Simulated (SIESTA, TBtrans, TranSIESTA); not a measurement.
# Transport through 1 layer of MgO(001) between Pt(100) leads, first of a series, part 3 of 4

How does the conductance change along a series of junctions, the first being 1 layer of MgO(001) between Pt(100) leads? The current runs along the third cell vector; the first and last atoms are layers of the leads.

SIESTA 5.4.2, TranSIESTA 5.4.2 and TBtrans 5.4.2; PBE, numerical atomic orbitals (SZP), PseudoDojo norm-conserving files converted to PSML; Green functions with half-infinite leads (the session's first sound run).

So far, conductance (G₀): step 4 (T(E) at 0 V, 15 atoms, case layers 1) 0.802; step 6 (16 atoms, case layers 2) 0.0253. Also open channels of the lead: step 4 2.06.

### Step 8. Transmission at zero bias, 19 atoms, case layers 3

This step: PBE, numerical atomic orbitals (SZP), PseudoDojo norm-conserving files converted to PSML; open system by non-equilibrium Green functions (TBtrans 5.4.2).

TBT.fdf reads:

```
TS.Voltage 0 eV
%block TBT.k
  18 0 0 0.0
  0 18 0 0.0
  0 0 1 0.0
%endblock TBT.k
%block TBT.Contour.line
  from -1.02 eV to 1.02 eV
  delta 0.04 eV
  method mid-rule
%endblock TBT.Contour.line
TBT.T.Bulk true
TBT.DOS.Gf true
TBT.T.Eig 0
TBT.Elecs.Eta 0.0001 eV
%include DEV.fdf
```

Run with:

```sh
$ OMP_NUM_THREADS=1 mpirun -n 4 tbtrans TBT.fdf > s2.tbt0.out
```

Output:

```text
[set-up: chosen lines alone; mixer, timer, moment and ruler lines and repeats of a warning are left out throughout]
                           *  WELCOME TO TBtrans  *
reinit: Reading from file TBT.fdf
reinit: System Label: DEV
tbt: Number of transport k-points = 164
tbt: Electronic temperature (reference)             =  300.0000 K
tbt: No applied bias
tbt:           >> Electrodes <<
tbt: >> Left
tbt:   Chemical shift                               =    0.000000 eV
tbt:   Electronic temperature                       =  300.000000 K
[...]
tbt:   Chemical shift                               =    0.000000 eV
tbt:   Electronic temperature                       =  300.000000 K
tbt:   Electrode self-energy imaginary Eta          =  0.1000E-03 eV
ts:              >> TBtrans contour <<
 Left principal cell is perfect!
 Right principal cell is perfect!
Region (11): [A]-device
  [ 5 -- 15 ]
  [ 1 -- 4 ]
  [ 16 -- 19 ]
  [ 12 -- 15 ]
Region (3): [TRI] device region
tbt: [memory] sum of electrode and sparse: 4.024 MB
tbt: Estimated file size of DEV.TBT.nc: 7.125 MB
[...]
Currents (ensure entire Fermi function window):
Left -> Right, V [V] / I [A]:  0.00000     V /  0.00000     A
Left -> Right, V [V] / P [W]:  0.00000     V /  0.00000     W
```

It took 40 s on 4 MPI ranks of Arm Neoverse V1, shared host; peak memory 0.19 GiB.

One spin. Transmission against energy, zero at the Fermi level:

energy (eV), transmission and a bar:
```
   -1.000     0.0021 
   -0.960     0.0024 
   -0.920     0.0151 ########
   -0.880     0.0033 #
   -0.840     0.0023 
   -0.800     0.0022 
   -0.720     0.0021 
   -0.680     0.0024 
   -0.640     0.0028 
   -0.600     0.0078 ###
   -0.560     0.0025 
   -0.520     0.0023 
   -0.440     0.0038 #
   -0.400     0.0038 #
   -0.360     0.0037 #
   -0.280     0.0040 #
   -0.240     0.0046 ##
   -0.200     0.0082 ####
   -0.120     0.0056 ##
   -0.080     0.0083 ####
   -0.040     0.0086 ####
    0.000     0.0093 ####
    0.040     0.0068 ###
    0.080     0.0084 ####
    0.120     0.0074 ###
    0.200     0.0192 ##########
    0.240     0.0148 ########
    0.280     0.0113 #####
    0.360     0.0134 #######
    0.400     0.0145 #######
    0.440     0.0160 ########
    0.520     0.0197 ###########
    0.560     0.0218 ############
    0.640     0.0263 ###############
    0.680     0.0288 ################
    0.720     0.0315 ##################
    0.800     0.0371 #####################
    0.840     0.0400 #######################
    0.880     0.0430 #########################
    0.960     0.0492 ############################
    1.000     0.0522 ##############################
```

The conductance is 0.00831 G0, 0.010 times that of the case layers 1. That is a thermal mean; T at the Fermi level itself gives 0.00933 G0, and T(E) is not smooth near it. Per area that is a resistance of 0.122 Ω µm².

### Step 9. The junction at zero bias, 20 atoms, case layers 4

This step: PBE, numerical atomic orbitals (SZP), PseudoDojo norm-conserving files converted to PSML; open system by non-equilibrium Green functions (TranSIESTA 5.4.2).

System of this step: 4 layers of MgO(001) between Pt(100) leads. The cell holds 20 atoms: 12 Pt, 4 O and 4 Mg. Its edges and angles: a = 2.807 Å, b = 2.807 Å, c = 32.475 Å, α = 90.0°, β = 90.0°, γ = 90.0°. Regions: left electrode layer, 4 atoms (4 Pt); scattering region, 12 atoms (4 Pt, 4 O and 4 Mg); right electrode layer, 4 atoms (4 Pt). The structure's axis is c.

Changed here: layers 4.

DEV.fdf reads:

```
SystemLabel DEV
NumberOfAtoms 20
NumberOfSpecies 3
%block ChemicalSpeciesLabel
  1 78 Pt
  2 8 O
  3 12 Mg
%endblock ChemicalSpeciesLabel
LatticeConstant 1.0 Ang
%block LatticeVectors
  2.807214 0.000000 0.000000
  0.000000 2.807214 0.000000
  0.000000 0.000000 32.475000
%endblock LatticeVectors
AtomicCoordinatesFormat Ang
%block AtomicCoordinatesAndAtomicSpecies
  0.000000 0.000000 0.992500 1
  1.403607 1.403607 2.977500 1
  0.000000 0.000000 4.962500 1
  1.403607 1.403607 6.947500 1
  0.000000 0.000000 8.932500 1
  1.403607 1.403607 10.917500 1
  1.403607 1.403607 12.967500 2
  0.000000 0.000000 12.967500 3
  0.000000 0.000000 15.147500 2
  1.403607 1.403607 15.147500 3
  1.403607 1.403607 17.327500 2
  0.000000 0.000000 17.327500 3
  0.000000 0.000000 19.507500 2
  1.403607 1.403607 19.507500 3
  0.000000 0.000000 21.557500 1
  1.403607 1.403607 23.542500 1
  0.000000 0.000000 25.527500 1
  1.403607 1.403607 27.512500 1
  0.000000 0.000000 29.497500 1
  1.403607 1.403607 31.482500 1
%endblock AtomicCoordinatesAndAtomicSpecies
XC.Functional GGA
XC.Authors PBE
PAO.BasisSize SZP
PAO.EnergyShift 0.01 Ry
PAO.SplitNorm 0.15
Mesh.Cutoff 300 Ry
ElectronicTemperature 300 K
Spin non-polarized
MaxSCFIterations 200
SCF.MustConverge true
SCF.DM.Tolerance 0.002
SCF.H.Tolerance 0.03 eV
TS.SCF.DM.Tolerance 0.0001
TS.SCF.H.Tolerance 2.205e-04 Ry
SCF.Mixer.Method Pulay
SCF.Mixer.Weight 0.05
SCF.Mixer.History 10
WriteMullikenPop 1
%block kgrid.MonkhorstPack
  10 0 0 0.0
  0 10 0 0.0
  0 0 2 0.0
%endblock kgrid.MonkhorstPack
%block TS.Elecs
  Left
  Right
%endblock TS.Elecs
%block TS.Elec.Left
  HS ELEC.TSHS
  DM-init bulk
  chemical-potential Left
  semi-inf-direction -A3
  electrode-position 1
  bulk true
  Eta 0.0001 eV
  Out-of-core true
  tbt.Out-of-core false
%endblock TS.Elec.Left
%block TS.Elec.Right
  HS ELEC.TSHS
  DM-init bulk
  chemical-potential Right
  semi-inf-direction +A3
  electrode-position end -1
  bulk true
  Eta 0.0001 eV
  Out-of-core true
  tbt.Out-of-core false
%endblock TS.Elec.Right
%block TS.ChemPots
  Left
  Right
%endblock TS.ChemPots
%block TS.ChemPot.Left
  mu V/2
  contour.eq
    begin
      C-Left
      T-Left
    end
%endblock TS.ChemPot.Left
%block TS.Contour.C-Left
  part circle
  from -120.0 eV + V/2 to -10 kT + V/2
  points 40
  method g-legendre
%endblock TS.Contour.C-Left
%block TS.Contour.T-Left
  part tail
  from prev to inf
  points 10
  method g-fermi
%endblock TS.Contour.T-Left
%block TS.ChemPot.Right
  mu -V/2
  contour.eq
    begin
      C-Right
      T-Right
    end
%endblock TS.ChemPot.Right
%block TS.Contour.C-Right
  part circle
  from -120.0 eV - V/2 to -10 kT - V/2
  points 40
  method g-legendre
%endblock TS.Contour.C-Right
%block TS.Contour.T-Right
  part tail
  from prev to inf
  points 10
  method g-fermi
%endblock TS.Contour.T-Right
TS.Elecs.Neglect.Principal true
TS.Contours.Eq.Pole 2.5 eV
%block TS.Contours.nEq
  neq
%endblock TS.Contours.nEq
%block TS.Contour.nEq.neq
  part line
  from -|V|/2 - 5 kT to |V|/2 + 5 kT
  delta 0.02 eV
  method mid-rule
%endblock TS.Contour.nEq.neq
Diag.ParallelOverK true
SaveElectrostaticPotential true
DM.UseSaveDM true
SolutionMethod transiesta
TS.Voltage 0 eV
TS.SCF.dQ.Converge false
TS.Contours.nEq.Eta 0.005 eV
```

Run with:

```sh
$ OMP_NUM_THREADS=1 mpirun -n 4 siesta DEV.fdf > s3.scf0.out
```

Output:

```text
[...]
initatomlists: Number of atoms, orbitals, and projectors:     20   224   468
siesta: k-grid: Number of k-points = 116
ts: Voltage                                         =    0.0000 Volts
Attempting to read DM, EDM from TSDE file... Failed...
Attempting to read DM from file... Failed...
InitMesh: MESH = 30 x 30 x 360 = 324000
[...]
iscf     Eharris(eV)        E_KS(eV)     FreeEng(eV)     dDmax    Ef(eV) dHmax(eV)
[...]
ts-scf:   12   -60684.756146   -60684.751485   -60684.751485  0.000088 -2.889874  0.052036
[...]
ts-scf:   14   -60684.756204   -60684.758233   -60684.758233  0.000138 -2.889874  0.002147
ts-q:   135.275    71.246     0.739    71.246     0.739 -0.104E-02
ts-scf:   15   -60684.759666   -60684.758965   -60684.758965  0.000017 -2.889874  0.001570
[...]
SCF Convergence by DM+H criterion
max |DM_out - DM_in|         :     0.0000171886
max |H_out - H_in|      (eV) :     0.0015701230
     Q(TS) - Q(dev)          :    -0.0010419019
SCF cycle converged after 15 iterations
Total charge                  [Q]  :    279.99896
Excess charge                [dQ]  : -1.04190E-03
siesta:         Total =  -50893.795367
siesta:         Fermi =      -2.889874
Job completed
```

Run time: 2 min. Hardware: 4 MPI ranks; peak memory 0.88 GiB.

The open region is not held to a fixed charge; it ends 0.0010 electron under neutrality, which is small. The largest force on an atom between the electrode layers and over 3 Å from them is 3.9 eV/Å, so this geometry lies far from its minimum at this level.

### Step 10. T(E) at 0 V, 20 atoms, case layers 4

This step: PBE, numerical atomic orbitals (SZP), PseudoDojo norm-conserving files converted to PSML; open system by non-equilibrium Green functions (TBtrans 5.4.2).

TBT.fdf is that of step 8.

Run with:

```sh
$ OMP_NUM_THREADS=1 mpirun -n 4 tbtrans TBT.fdf > s3.tbt0.out
```

Output:

```text
[set-up: chosen lines alone; mixer, timer, moment and ruler lines and repeats of a warning are left out throughout]
                           *  WELCOME TO TBtrans  *
reinit: Reading from file TBT.fdf
reinit: System Label: DEV
tbt: Number of transport k-points = 164
tbt: Electronic temperature (reference)             =  300.0000 K
tbt: No applied bias
tbt:           >> Electrodes <<
tbt: >> Left
tbt:   Chemical shift                               =    0.000000 eV
tbt:   Electronic temperature                       =  300.000000 K
[...]
tbt:   Chemical shift                               =    0.000000 eV
tbt:   Electronic temperature                       =  300.000000 K
tbt:   Electrode self-energy imaginary Eta          =  0.1000E-03 eV
ts:              >> TBtrans contour <<
 Left principal cell is perfect!
 Right principal cell is perfect!
Region (12): [A]-device
  [ 5 -- 16 ]
  [ 1 -- 4 ]
  [ 17 -- 20 ]
  [ 12 -- 16 ]
Region (3): [TRI] device region
tbt: [memory] sum of electrode and sparse: 4.207 MB
tbt: Estimated file size of DEV.TBT.nc: 7.252 MB
[...]
Currents (ensure entire Fermi function window):
Left -> Right, V [V] / I [A]:  0.00000     V /  0.00000     A
Left -> Right, V [V] / P [W]:  0.00000     V /  0.00000     W
```

The job ended after 41 s (4 MPI ranks; peak memory 0.19 GiB).

One spin. Transmission against energy, zero at the Fermi level:

```
energy (eV)  transmission
     -1.000        3.8e-4
     -0.960        4.2e-4
     -0.880        4.7e-4
     -0.840        4.6e-4
     -0.800        4.9e-4
     -0.720        5.8e-4
     -0.680        6.4e-4
     -0.640        5.5e-4
     -0.560        5.0e-4
     -0.520        5.4e-4
     -0.440        7.4e-4
     -0.400        7.3e-4
     -0.360        6.9e-4
     -0.280        7.4e-4
     -0.240        9.8e-4
     -0.200       0.00126
     -0.120       0.00140
     -0.080       0.00101
     -0.040       0.00105
      0.000       0.00122
      0.040       0.00136
      0.080       0.00154
      0.120       0.00177
      0.200       0.00298
      0.240       0.00292
      0.280       0.00315
      0.360       0.00418
      0.400       0.00484
      0.440       0.00560
      0.520       0.00744
      0.560       0.00856
      0.640        0.0113
      0.680        0.0129
      0.720        0.0147
      0.800        0.0189
      0.840        0.0212
      0.880        0.0238
      0.960        0.0291
      1.000        0.0319
```

The conductance is 0.00124 G0, 0.0015 times that of the case layers 1. Per area that is a resistance of 0.823 Ω µm².

### Step 11. Self-consistent junction, 0 V, 23 atoms, case layers 5

This step: PBE, numerical atomic orbitals (SZP), PseudoDojo norm-conserving files converted to PSML; open system by non-equilibrium Green functions (TranSIESTA 5.4.2).

System of this step: 5 layers of MgO(001) between Pt(100) leads. The cell holds 23 atoms: 13 Pt, 5 O and 5 Mg. Its edges and angles: a = 2.807 Å, b = 2.807 Å, c = 36.640 Å, α = 90.0°, β = 90.0°, γ = 90.0°. Regions: left electrode layer, 4 atoms (4 Pt); scattering region, 15 atoms (5 Pt, 5 O and 5 Mg); right electrode layer, 4 atoms (4 Pt). The structure's axis is c.

Changed here: layers 5.

DEV.fdf, as its differences from that of step 9:

```diff
@@ -1,3 +1,3 @@
 SystemLabel DEV
-NumberOfAtoms 20
+NumberOfAtoms 23
 NumberOfSpecies 3
@@ -12,3 +12,3 @@
   0.000000 2.807214 0.000000
-  0.000000 0.000000 32.475000
+  0.000000 0.000000 36.640000
 %endblock LatticeVectors
@@ -30,8 +30,11 @@
   1.403607 1.403607 19.507500 3
-  0.000000 0.000000 21.557500 1
-  1.403607 1.403607 23.542500 1
-  0.000000 0.000000 25.527500 1
-  1.403607 1.403607 27.512500 1
-  0.000000 0.000000 29.497500 1
-  1.403607 1.403607 31.482500 1
+  1.403607 1.403607 21.687500 2
+  0.000000 0.000000 21.687500 3
+  1.403607 1.403607 23.737500 1
+  0.000000 0.000000 25.722500 1
+  1.403607 1.403607 27.707500 1
+  0.000000 0.000000 29.692500 1
+  1.403607 1.403607 31.677500 1
+  0.000000 0.000000 33.662500 1
+  1.403607 1.403607 35.647500 1
 %endblock AtomicCoordinatesAndAtomicSpecies
```

Run with:

```sh
$ OMP_NUM_THREADS=1 mpirun -n 4 siesta DEV.fdf > s4.scf0.out
```

Output:

```text
[...]
initatomlists: Number of atoms, orbitals, and projectors:     23   254   521
siesta: k-grid: Number of k-points = 116
ts: Voltage                                         =    0.0000 Volts
Attempting to read DM, EDM from TSDE file... Failed...
Attempting to read DM from file... Failed...
InitMesh: MESH = 30 x 30 x 384 = 345600
[...]
iscf     Eharris(eV)        E_KS(eV)     FreeEng(eV)     dDmax    Ef(eV) dHmax(eV)
[...]
ts-scf:   12   -66304.235430   -66304.307883   -66304.307883  0.001868 -2.897176  0.185516
[...]
ts-scf:   14   -66304.328753   -66304.324595   -66304.324595  0.000420 -2.897176  0.005228
ts-q:   169.259    71.246     0.739    71.246     0.756 -0.493E-03
ts-scf:   15   -66304.324594   -66304.324619   -66304.324619  0.000027 -2.897176  0.001137
[...]
SCF Convergence by DM+H criterion
max |DM_out - DM_in|         :     0.0000269884
max |H_out - H_in|      (eV) :     0.0011368585
     Q(TS) - Q(dev)          :    -0.0004930384
SCF cycle converged after 15 iterations
Total charge                  [Q]  :    313.99951
Excess charge                [dQ]  : -4.93038E-04
siesta:         Total =  -56513.361020
siesta:         Fermi =      -2.897176
Job completed
```

Run time: 2.5 min. Hardware: 4 MPI ranks; peak memory 0.9 GiB.

The open region is not held to a fixed charge; it ends 4.9e-4 electron under neutrality, which is small. The largest force on an atom between the electrode layers and over 3 Å from them is 4.0 eV/Å, so this geometry lies far from its minimum at this level.

### Step 12. Transmission at zero bias, 23 atoms, case layers 5

This step: PBE, numerical atomic orbitals (SZP), PseudoDojo norm-conserving files converted to PSML; open system by non-equilibrium Green functions (TBtrans 5.4.2).

TBT.fdf is that of step 10.

Run with:

```sh
$ OMP_NUM_THREADS=1 mpirun -n 4 tbtrans TBT.fdf > s4.tbt0.out
```

Output:

```text
[set-up: chosen lines alone; mixer, timer, moment and ruler lines and repeats of a warning are left out throughout]
                           *  WELCOME TO TBtrans  *
reinit: Reading from file TBT.fdf
reinit: System Label: DEV
tbt: Number of transport k-points = 164
tbt: Electronic temperature (reference)             =  300.0000 K
tbt: No applied bias
tbt:           >> Electrodes <<
tbt: >> Left
tbt:   Chemical shift                               =    0.000000 eV
tbt:   Electronic temperature                       =  300.000000 K
[...]
tbt:   Chemical shift                               =    0.000000 eV
tbt:   Electronic temperature                       =  300.000000 K
tbt:   Electrode self-energy imaginary Eta          =  0.1000E-03 eV
ts:              >> TBtrans contour <<
 Left principal cell is perfect!
 Right principal cell is perfect!
Region (15): [A]-device
  [ 5 -- 19 ]
  [ 1 -- 4 ]
  [ 20 -- 23 ]
  [ 16 -- 19 ]
Region (4): [TRI] device region
tbt: [memory] sum of electrode and sparse: 4.730 MB
tbt: Estimated file size of DEV.TBT.nc: 8.210 MB
[...]
Currents (ensure entire Fermi function window):
Left -> Right, V [V] / I [A]:  0.00000     V /  0.00000     A
Left -> Right, V [V] / P [W]:  0.00000     V /  0.00000     W
```

The job ended after 42 s (4 MPI ranks; peak memory 0.23 GiB).

One spin. Table of transmission by energy, zero at the Fermi level:

```
energy (eV)  transmission
     -1.000        7.9e-5
     -0.960        8.4e-5
     -0.880        9.5e-5
     -0.840        8.4e-5
     -0.800        8.2e-5
     -0.720        9.2e-5
     -0.680        9.7e-5
     -0.640        1.0e-4
     -0.560        1.0e-4
     -0.520        1.1e-4
     -0.440        1.2e-4
     -0.400        1.3e-4
     -0.360        1.3e-4
     -0.280        1.6e-4
     -0.240        1.8e-4
     -0.200        2.0e-4
     -0.120        2.3e-4
     -0.080        2.5e-4
     -0.040        2.7e-4
      0.000        3.1e-4
      0.040        3.7e-4
      0.080        4.5e-4
      0.120        5.2e-4
      0.200        7.8e-4
      0.240        8.9e-4
      0.280       0.00104
      0.360       0.00147
      0.400       0.00175
      0.440       0.00208
      0.520       0.00295
      0.560       0.00352
      0.640       0.00503
      0.680       0.00602
      0.720       0.00719
      0.800        0.0102
      0.840        0.0121
      0.880        0.0142
      0.960        0.0189
      1.000        0.0215
```

The conductance is 3.2e-4 G0, 4.0e-4 times that of the case layers 1. The thermopower is negative, since T(E) rises through the Fermi level. Per area that is a resistance of 3.16 Ω µm².

### Step 13. The junction at zero bias, 24 atoms, case layers 6

This step: PBE, numerical atomic orbitals (SZP), PseudoDojo norm-conserving files converted to PSML; open system by non-equilibrium Green functions (TranSIESTA 5.4.2).

System of this step: 6 layers of MgO(001) between Pt(100) leads. The cell holds 24 atoms: 12 Pt, 6 O and 6 Mg. Its edges and angles: a = 2.807 Å, b = 2.807 Å, c = 36.835 Å, α = 90.0°, β = 90.0°, γ = 90.0°. Regions: left electrode layer, 4 atoms (4 Pt); scattering region, 16 atoms (4 Pt, 6 O and 6 Mg); right electrode layer, 4 atoms (4 Pt). The structure's axis is c.

Changed here: layers 6.

DEV.fdf, as its differences from that of step 11:

```diff
@@ -1,3 +1,3 @@
 SystemLabel DEV
-NumberOfAtoms 23
+NumberOfAtoms 24
 NumberOfSpecies 3
@@ -12,3 +12,3 @@
   0.000000 2.807214 0.000000
-  0.000000 0.000000 36.640000
+  0.000000 0.000000 36.835000
 %endblock LatticeVectors
@@ -32,9 +32,10 @@
   0.000000 0.000000 21.687500 3
-  1.403607 1.403607 23.737500 1
-  0.000000 0.000000 25.722500 1
-  1.403607 1.403607 27.707500 1
-  0.000000 0.000000 29.692500 1
-  1.403607 1.403607 31.677500 1
-  0.000000 0.000000 33.662500 1
-  1.403607 1.403607 35.647500 1
+  0.000000 0.000000 23.867500 2
+  1.403607 1.403607 23.867500 3
+  0.000000 0.000000 25.917500 1
+  1.403607 1.403607 27.902500 1
+  0.000000 0.000000 29.887500 1
+  1.403607 1.403607 31.872500 1
+  0.000000 0.000000 33.857500 1
+  1.403607 1.403607 35.842500 1
 %endblock AtomicCoordinatesAndAtomicSpecies
```

Run with:

```sh
$ OMP_NUM_THREADS=1 mpirun -n 4 siesta DEV.fdf > s5.scf0.out
```

Output:

```text
[...]
initatomlists: Number of atoms, orbitals, and projectors:     24   258   510
siesta: k-grid: Number of k-points = 116
ts: Voltage                                         =    0.0000 Volts
Attempting to read DM, EDM from TSDE file... Failed...
Attempting to read DM from file... Failed...
InitMesh: MESH = 30 x 30 x 384 = 345600
[...]
iscf     Eharris(eV)        E_KS(eV)     FreeEng(eV)     dDmax    Ef(eV) dHmax(eV)
[...]
ts-scf:   14   -64819.259532   -64819.258642   -64819.258642  0.000090 -2.890727  0.036962
[...]
ts-scf:   16   -64819.266229   -64819.263505   -64819.263505  0.000043 -2.890727  0.010285
ts-q:   167.275    71.246     0.739    71.246     0.739 -0.125E-02
ts-scf:   17   -64819.263925   -64819.263765   -64819.263765  0.000051 -2.890727  0.000460
[...]
SCF Convergence by DM+H criterion
max |DM_out - DM_in|         :     0.0000509963
max |H_out - H_in|      (eV) :     0.0004600307
     Q(TS) - Q(dev)          :    -0.0012480270
SCF cycle converged after 17 iterations
Total charge                  [Q]  :    311.99875
Excess charge                [dQ]  : -1.24803E-03
siesta:         Total =  -55028.300166
siesta:         Fermi =      -2.890727
Job completed
```

Run time: 2.8 min. Hardware: 4 MPI ranks; peak memory 0.91 GiB.

The open region is not held to a fixed charge; it ends 0.0013 electron under neutrality, which is small. The largest force on an atom between the electrode layers and over 3 Å from them is 3.9 eV/Å, so this geometry lies far from its minimum at this level.

[end of part 3 of 4]

[Logs are printed without paths, hosts, clocks, repeated set-up lines and the standing remarks that a program may print on its own settings, such as how far it seeks lower states.]

[Hosts, paths, dates, database ids (printed as entryN), source tags and the programs' standing remarks are cut or masked in the printed files.]

[The hand estimate by Mott's formula is printed only where it lies within 25 % of the full integral.]
